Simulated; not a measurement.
# Simulated STM of Co monolayer on Cr(100), started antiferromagnetic, part 2 of 2

Wanted: filled- and empty-state images of Co monolayer on Cr(100), started antiferromagnetic.

Plane-wave DFT, PBE, built-in PAW (the session's first sound run).

So far. Step 2 (Relaxation): The work function of the upper face is 4.52 eV.

## (3) Band densities for the images (continued)

Projected DOS per atom over height of the atomic layer and energy from the Fermi level. Layers: Cr2 Cr2 Cr2 Cr2 Cr2 Co2 from below.

Ten even steps from '0' (0.12 states/eV) to '9' (3.58 states/eV), each cell a mean:
```
454540
577750
679862
424585
322265
211123
101122
221223
522325
844438
344338
555335
454434
344435
343349
243235
233334
123334
012222
011221
000000
000000
```
Columns: height of the atomic layer (Å) from 8.5 to 15.5 (not evenly spaced); rows upwards: energy from the Fermi level (eV) from -4.97 to 1.75.

Site moment by atom:

```csv
atom,site moment (μB)
Cr1,2.59
Cr2,2.59
Cr3,-1.49
Cr4,-1.49
Cr5,1.00
Cr6,1.00
Cr7,-0.76
Cr8,-0.92
Cr9,0.50
Cr10,0.50
Co11,1.38
Co12,-1.45
```

Spin density in the ca plane at fractional y = 0.000, with atoms of Cr and Co within 0.2 Å of it.

Ten even steps from '0' (-1.8 e/Å³) to '9' (4.1 e/Å³), each cell a mean:
```
33333222002233221122333564333333333333333333
33333322222233322223333333333333333333333333
33333333222333332233333333333333333333333333
33334433333333333333333333333333333333333333
33346743333344333333333333333333333333333333
33347843333355333333443333333333333333333333
33335533333333333333333333333333333333333333
33333333323333333333333333333333333333333333
33333332222333322223333333333333333333333333
33333322112233222222333343333333333333333333
33333222002233221122333795333333333333333333
```
Columns run along c (16.0 Å, from fractional 0.28 to 0.95 of the cell), rows up along a (4.1 Å). Atoms in or near the plane, at fractional coordinates: Cr at (0.35, 0.50), Cr at (0.41, 0.00), Cr at (0.47, 0.50), Cr at (0.53, 0.00), Cr at (0.59, 0.50), Co at (0.64, 0.00).

Band density in the ca plane at fractional y = 0.000, with atoms of Cr and Co within 0.2 Å of it.

Ten steps, logarithmic in the rise over the least value, from '0' (0.00 Å⁻³) to '9' (0.26 Å⁻³), each cell a mean:
```
00011113453000134420003786310000000000000000
00111111221000012211001232210000000000000000
00111110011011000011111111100000000000000000
01123310001133100013442111000000000000000000
11346652001355310025764211000000000000000000
12357752001466410025774211000000000000000000
01234531001244210014553211000000000000000000
01111110001111100012221111100000000000000000
00111111111000001111101122110000000000000000
00011112332000123321002564210000000000000000
00011113553000135520014897320000000000000000
```
Columns run along c (16.0 Å, from fractional 0.28 to 0.95 of the cell), rows up along a (4.1 Å). Atoms in or near the plane, at fractional coordinates: Cr at (0.35, 0.50), Cr at (0.41, 0.00), Cr at (0.47, 0.50), Cr at (0.53, 0.00), Cr at (0.59, 0.50), Co at (0.64, 0.00).

Band density in the ca plane at fractional y = 0.000, with atoms of Cr and Co within 0.2 Å of it.

Ten steps, logarithmic in the rise over the least value, from '0' (0.0 Å⁻³) to '9' (1.3 Å⁻³), each cell a mean:
```
00111113553111246531003786321000000000000000
00111112222111123321001333210000000000000000
00112211111111111112211112110000000000000000
01124421001233210113443111100000000000000000
01246641001355310025764211100000000000000000
01347752001466410025774211100000000000000000
01235531001344310024553211100000000000000000
01112211001111111112322111110000000000000000
00111111111111112221111222210000000000000000
00111112442111134431002565311000000000000000
00111113563111246641004897321000000000000000
```
Columns run along c (16.0 Å, from fractional 0.28 to 0.95 of the cell), rows up along a (4.1 Å). Atoms in or near the plane, at fractional coordinates: Cr at (0.35, 0.50), Cr at (0.41, 0.00), Cr at (0.47, 0.50), Cr at (0.53, 0.00), Cr at (0.59, 0.50), Co at (0.64, 0.00).

By hand: a state at energy E under a flat barrier decays with κ = 0.512 √(barrier in eV) Å⁻¹. For the window at +0.1 V the mean barrier is 4.52 − (+0.05) = 4.47 eV, so κ = 1.08 Å⁻¹ for states at the zone centre; the fit gives 1.13 Å⁻¹. It is larger, as for states with momentum along the surface, which decay faster.

Over the biases and setpoints the corrugation runs from 0.078 to 0.18 Å.

## (4) A changed input

A run with a changed input: it repeats the earlier run that gave the images with kpoints.mp_grid.grid from [16, 16, 1] to [4, 4, 1]; its output block differs too.

Input file input.yaml:

```yaml
crystal:
  lattice:
    - [4.0729350596, 0.0, 0.0]
    - [0.0, 4.0729350596, 0.0]
    - [0.0, 0.0, 24.1191942446]
  atoms:
    - { symbol: Cr, position: [0.0, 0.5, 0.3524164163], spin: 2.0 }
    - { symbol: Cr, position: [0.5, 0.0, 0.3524164163], spin: 2.0 }
    - { symbol: Cr, position: [0.0, 0.0, 0.4121199033], spin: -2.0 }
    - { symbol: Cr, position: [0.5, 0.5, 0.4121199033], spin: -2.0 }
    - { symbol: Cr, position: [0.0, 0.5, 0.4725347268], spin: 2.0 }
    - { symbol: Cr, position: [0.5, 0.0, 0.4725347268], spin: 2.0 }
    - { symbol: Cr, position: [0.0, 0.0, 0.5310307924], spin: -2.0 }
    - { symbol: Cr, position: [0.5, 0.5, 0.5305194828], spin: -2.0 }
    - { symbol: Cr, position: [0.0, 0.5, 0.5905067605], spin: 2.0 }
    - { symbol: Cr, position: [0.5, 0.0, 0.5905067605], spin: 2.0 }
    - { symbol: Co, position: [0.0, 0.0, 0.6431717491], spin: 3.0 }
    - { symbol: Co, position: [0.5, 0.5, 0.6407730808], spin: -3.0 }
magnetization:
  spin_polarized: true
kpoints:
  mp_grid: { grid: [4, 4, 1] }
hamiltonian:
  xc: pbe
scf:
  occupations: { method: fermi_dirac, width: 0.05 }
  convergence: { dr2_threshold: 1.0e-09 }
  n_extra_bands: 25
efield:
  axis: 3
  dipole_correction: true
  ramp_position: 0.97
  ramp_width: 0.06
output:
  band_densities: [{ e_range: [-0.5, 0] }, { e_range: [0, 0.5] }]
  write_potential: true
  write_density: true
  volumetric_format: npy
```

On the command line:

```console
> dft run input.yaml --threads 4 --pin off --max-ram 6144MiB --backend cpu --events-out ev --progress --plain --runs-dir out
```

Run time: 23 s. Hardware: 4 threads of AMD EPYC 9R14 (Zen 4), shared host; peak memory 1.5 GiB; 86 s of CPU time.

```csv
quantity,this run,earlier run,difference
"work function, upper face (eV)",4.536,4.523,0.013
"work function, lower face (eV)",3.700,3.719,-0.019
dipole along the normal (e·Å),-0.07667,-0.07370,-0.0030
total moment (μB),4.145,4.246,-0.10
decay constant at -0.5 V (Å⁻¹),1.144,1.151,-0.0074
"corrugation at -0.5 V, setpoint from 3.5 Å (Å)",0.07806,0.1030,-0.025
"corrugation at -0.5 V, setpoint from 3.5 Å, polarised tip (Å)",0.08887,0.07157,0.017
decay constant at +0.5 V (Å⁻¹),1.099,1.099,-5.9e-4
"corrugation at +0.5 V, setpoint from 3.5 Å (Å)",0.1182,0.08115,0.037
```

What moves beyond 0.01 in its unit (for the dipole 0.5 % and 5e-5 e·Å, for corrugations under 0.1 Å a tenth of their size): dipole along the normal (-0.00296 e·Å), total moment (-0.101 μB), corrugation at +0.5 V, setpoint from 3.5 Å (+0.037 Å), corrugation at -0.5 V, setpoint from 3.5 Å (-0.025 Å) and corrugation at -0.5 V, setpoint from 3.5 Å, polarised tip (+0.0173 Å), among others.

The change shows in the results, which are not taken further.

## (5) The same run with other settings

Another changed input: it repeats the earlier run that gave the images with crystal.symmetry to detect: false and scf.mixing.preconditioner to resta; its output block differs too.

Edit input.yaml of step 4 so:

```diff
@@ -18,2 +18,3 @@
     - { symbol: Co, position: [0.5, 0.5, 0.6407730808], spin: -3.0 }
+  symmetry: { detect: false }
 magnetization:
@@ -21,3 +22,3 @@
 kpoints:
-  mp_grid: { grid: [4, 4, 1] }
+  mp_grid: { grid: [16, 16, 1] }
 hamiltonian:
@@ -28,2 +29,3 @@
   n_extra_bands: 25
+  mixing: { preconditioner: resta }
 efield:
```

It took 24 min on 4 threads; peak memory 5.1 GiB.

This step gave:

* dipole along the normal: -0.07369 e·Å
* step between the vacuum levels: 0.8038 eV

Tip height over the top atom over a1 and a2. Constant current at the density 8.599e-05 e/Å^3, sample bias -0.5 V.

Ten even steps from '0' (3.47 Å) to '9' (3.57 Å), each cell a mean:
```
111111111000000000000011111111
111111111111000000011111111111
111111111111111111111111111111
111111122222233333222222111111
111111222333444444433322211111
001112233445555555554433221110
000112334556677777665543321100
000112344567788888776544321100
000112345677889998877654321100
000112345678899999887654321100
000112345678999999987654321100
000112345678999999987654321100
000112345678899999887654321100
000112345567788888776554321100
000112334556677777665543321100
001112233445566666554433221110
111112223334444444443332221111
111111222223333333332222211111
111111111122222222222111111111
111111111111111111111111111111
111111111000000000000011111111
111111110000000000000001111111
```
Columns: a1 from 0 to 0.967; rows upwards: a2 from 0 to 0.967.

Tip height over the top atom over a1 and a2. Constant current at the density 9.723e-05 e/Å^3, sample bias -0.5 V, tip polarisation 0.4 along the up spin.

Ten even steps from '_' (3.468 Å) to '@' (3.539 Å), each cell a mean:
```
@@@@@@@@%%##**++==--::....__________....::--==++**##%%@@@@@@
@@@@@@%%%%##**++==--::::..__________..::::--==++**##%%%%@@@@
%%%%%%####****++==----::..............::----==++****####%%%%
######******++++==----::::::::::::::::::----==++++******####
******++++++++======----------------------======++++++++****
============================================================
--------------============++++++++++============------------
::::::::::------======++++++++++++++++++======------::::::::
__........::::--====++++**************++++====--::::........
________..::::--====++++**************++++====--::::..______
________....::--====++******######******++====--::....______
________..::::--====++********##********++====--::::..______
____......::::--====++++**************++++====--::::......__
......::::::----====++++++++******++++++++====----::::::....
----------------========++++++++++++++========--------------
============================================================
++++++++++++========----------------------========++++++++++
####******++++++====----::::::::::::::----====++++++******##
%%%%######**++++==----::::..........::::----==++++**######%%
@@@@%%%%####**++==--::::....______....::::--==++**####%%%%@@
@@@@@@@@%%##**++==--::....__________....::--==++**##%%@@@@@@
@@@@@@@@%%##**++==--::....__________....::--==++**##%%@@@@@@
```
Columns: a1 from 0 to 0.967; rows upwards: a2 from 0 to 0.967.

Tip height over the top atom over a1 and a2. Constant current at the density 8.495e-05 e/Å^3, sample bias +0.5 V.

Ten even steps from '0' (3.463 Å) to '9' (3.544 Å), each cell a mean:
```
999887654321100000112345678899
999877654322100000122345677899
888776654332111111123345667788
777666554433222222233445566677
666555544433333333333444555566
444444444444444444444444444444
333333344444555555544444333333
222223334455556665555443332222
011112334455666666655443321111
000012234556667776665543221000
000012234556677777665543221000
000012234556677777665543221000
001112234456666666665443221110
111222334455566666555443322211
233333344445555555554444333333
444444444444444444444444444444
555555444433333333333444455555
776665554433222222233445556667
887776554332211111223345567778
998877654322110001122345677889
999887654321100000112345678899
999987654321100000112345678999
```
Columns: a1 from 0 to 0.967; rows upwards: a2 from 0 to 0.967.

Tip height over the top atom over a1 and a2. Constant current at the density 6.860e-05 e/Å^3, sample bias +0.5 V, tip polarisation 0.4 along the up spin.

Ten even steps from '_' (3.46 Å) to '@' (3.59 Å), each cell a mean:
```
::::............______________________________............::
......................__________________....................
............................................................
............::::::::::::--------------::::::::::::..........
..........::::::------==================------::::::........
____......::::----====++++++******++++++====----::::......__
______....::----==++++****##########****++++==----::....____
______....::--==++++**####%%%%%%%%%%####**++++==--::....____
______....::--==++**##%%%%@@@@@@@@@@%%%%##**++==--::....____
______....::--==++**##%%@@@@@@@@@@@@@@%%##**++==--::....____
______....::--++**####%%@@@@@@@@@@@@@@%%####**++--::....____
______....::--==++**##%%@@@@@@@@@@@@@@%%##**++==--::....____
______....::--==++**##%%%%@@@@@@@@@@%%%%##**++==--::....____
______....::--==++****##%%%%%%%%%%%%%%##****++==--::....____
______....::----==++****##############****++==----::....____
____......::::--====++++++**********++++++====--::::......__
..........::::::----==========++==========----::::::........
............::::::::----------------------::::::::..........
..................::::::::::::::::::::::::::................
............................................................
..................__________________________................
::::............______________________________............::
```
Columns: a1 from 0 to 0.967; rows upwards: a2 from 0 to 0.967.

```csv
quantity,this run,earlier run,difference
"work function, upper face (eV)",4.523,4.523,-7.1e-5
"work function, lower face (eV)",3.719,3.719,5.6e-5
dipole along the normal (e·Å),-0.07369,-0.07370,1.2e-5
total moment (μB),4.246,4.246,1.9e-6
decay constant at -0.5 V (Å⁻¹),1.151,1.151,3.8e-7
"corrugation at -0.5 V, setpoint from 3.5 Å (Å)",0.1030,0.1030,-9.3e-7
"corrugation at -0.5 V, setpoint from 3.5 Å, polarised tip (Å)",0.07157,0.07157,-1.3e-7
decay constant at +0.5 V (Å⁻¹),1.099,1.099,1.9e-6
"corrugation at +0.5 V, setpoint from 3.5 Å (Å)",0.08115,0.08115,7.7e-7
```

Nothing in the table moves by 0.01 in its unit (for the dipole 0.5 % and 5e-5 e·Å). The run took 38 SCF cycles against 20.

## (6) Outcome

```
work function                                                         : 4.52 eV
filled states, sample bias -0.1 V, setpoint the mean density at 3.5 Å : corrugation 0.088 Å, highest over Co
filled states, sample bias -0.5 V, setpoint the mean density at 3.5 Å : corrugation 0.10 Å, highest over Co
filled states, sample bias -1 V, setpoint the mean density at 3.5 Å   : corrugation 0.078 Å, highest over Co
empty states, sample bias +0.1 V, setpoint the mean density at 3.5 Å  : corrugation 0.18 Å, highest over Co
empty states, sample bias +0.5 V, setpoint the mean density at 3.5 Å  : corrugation 0.081 Å, highest over Co
empty states, sample bias +1 V, setpoint the mean density at 3.5 Å    : corrugation 0.13 Å, highest over Co
```

The bright spots lie over Co in the filled states and over Co in the empty states, with corrugations from 0.078 to 0.18 Å. Between 3 and 5 Å the density falls as exp(−2κz) with κ from 1.10 to 1.18 Å⁻¹, so the current drops by a factor of 9.0 to 10 per ångström. A spin-polarised tip changes the corrugation; over all biases run the largest change is from 0.081 to 0.13 Å. Windows of 0.1 eV or less hold few states of the mesh, so their images are sensitive to sampling. The Tersoff-Hamann model takes an s-wave tip and leaves out forces between tip and sample. The in-plane cell was held at the value typed in, not relaxed. The magnetic order is the one reached from the typed start; other orders were not compared.

[Logs are printed without paths, hosts, clocks, repeated set-up lines and the standing remarks that a program may print on its own settings, such as how far it seeks lower states.]

[Hosts, paths, dates, database ids (printed as entryN), source tags and the programs' standing remarks are cut or masked in the printed files.]
